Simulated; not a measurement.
# LiY (built on the sites of a database entry of LiIn), mode at q = (0, -0.5, -0.5) of 60.6i cm⁻¹, pattern of space group no. 96: energy from the parent against largest atomic shift, fitted and tested on a withheld row

System: LiY (built on the sites of a database entry of LiIn), mode at q = (0, -0.5, -0.5) of 60.6i cm⁻¹, pattern of space group no. 96, 4 Li and 4 Y in the cell. Cell as run: a = 5.224, b = 5.224, c = 7.388 Å, angles 90.0, 90.0, 90.0°, 8 atoms. From the study “What LiY (built on the sites of a database entry of LiIn) distorts into”.

Method: DFT PBEsol, scalar-relativistic, plane waves, PAW. Settings shared by all rows: cutoff 420 eV, Methfessel-Paxton occupations, smearing width 0.2 eV. Of the 6 patterns followed to their end from this parent, this one ends 45.1 meV/atom above the lowest, Pnma. Another end point lies within 1 meV/atom; how such a difference moves with mesh and cutoff was not tested. Each path keeps the symmetry of its pattern, so a lower phase may lie along a pattern not tried. The starting cell was built on a prototype and not taken from a measurement, so the phase need not exist.

Computed values, one withheld:

| largest atomic shift (Å) | energy from the parent (meV/atom) |
| --- | --- |
| 0 | 0.00 |
| 0.04 | -0.51 |
| 0.08 | -2.01 |
| 0.14 | -6.01 |
| 0.22 | ? |
| 0.32 | -24.00 |
| 0.45 | -24.19 |
| 0.6 | 15.41 |

Choose a law, fit it, and give the withheld energy from the parent (largest atomic shift = 0.22 Å).

**Law.** Measured from the parent, where it is zero, the energy is expanded in even powers of the amplitude, as for a mode whose two signs are alike. In symbols, E = c2 u² + c4 u⁴ + c6 u⁶, with energy from the parent in meV/atom.

**Fit.** Least squares on 6 rows gives c2 = -353.544, c4 = 1221.43 and c6 = -334.356.

| largest atomic shift (Å) | computed | fit | computed − fit |
| --- | --- | --- | --- |
| 0.04 | -0.51 | -0.563 | 0.053 |
| 0.08 | -2.01 | -2.213 | 0.203 |
| 0.14 | -6.01 | -6.463 | 0.453 |
| 0.32 | -24.00 | -23.754 | -0.246 |
| 0.45 | -24.19 | -24.283 | 0.093 |
| 0.6 | 15.41 | 15.422 | -0.012 |

The quadratic term is negative, so the parent is unstable along this mode; the fit's minimum lies at u = 0.393 Å, 26.7 meV/atom down.

**Prediction.** At largest atomic shift = 0.22 Å the law predicts -14.288 meV/atom. The computed value is -13.96 meV/atom, 0.328 above the prediction (2.3 % of it). The row lies between fitted rows, so this is an interpolation. The miss is 1.4 times the rms residual of the fit, 0.230.

Measured cost of this study's runs, whether or not they are used above (LiY, cutoff 420 eV), all on 4 threads of Arm Neoverse V1, shared host:

| run | level | atoms | k-mesh | q-mesh | runs | wall time |
| --- | --- | --- | --- | --- | --- | --- |
| SCF | PBEsol | 4 | 4×4×4 | – | 1 | 1 s |
| cell relaxation | PBEsol | 4 | 10×10×10 | – | 2 | 3.1 to 7.8 s each |
| cell relaxation | PBEsol, spin-orbit | 4 | 10×10×10 | – | 1 | 11 s |
| cell relaxation | PBEsol | 4 | 12×12×12 | – | 1 | 6.1 s |
| DFPT phonons | PBEsol | 4 | 12×12×12 | – | 1 | 27 s |
| DFPT phonons | PBEsol | 4 | 12×12×12 | 4×4×4 | 1 | 14 min |
| SCF | PBEsol | 8 | 8×8×6 | – | 25 | 6 to 48 s each |
| cell relaxation | PBEsol | 8 | 8×8×6 | – | 3 | 22 s to 3.1 min each |
| DFPT phonons | PBEsol | 8 | 8×8×6 | – | 1 | 4 min |
| cell relaxation | PBEsol | 8 | 6×8×6 | – | 1 | 22 s |
| DFPT phonons | PBEsol | 8 | 6×8×6 | – | 1 | 2.8 min |

[Hosts, paths, dates, database ids (printed as entryN), source tags and the programs' standing remarks are cut or masked in the printed files.]
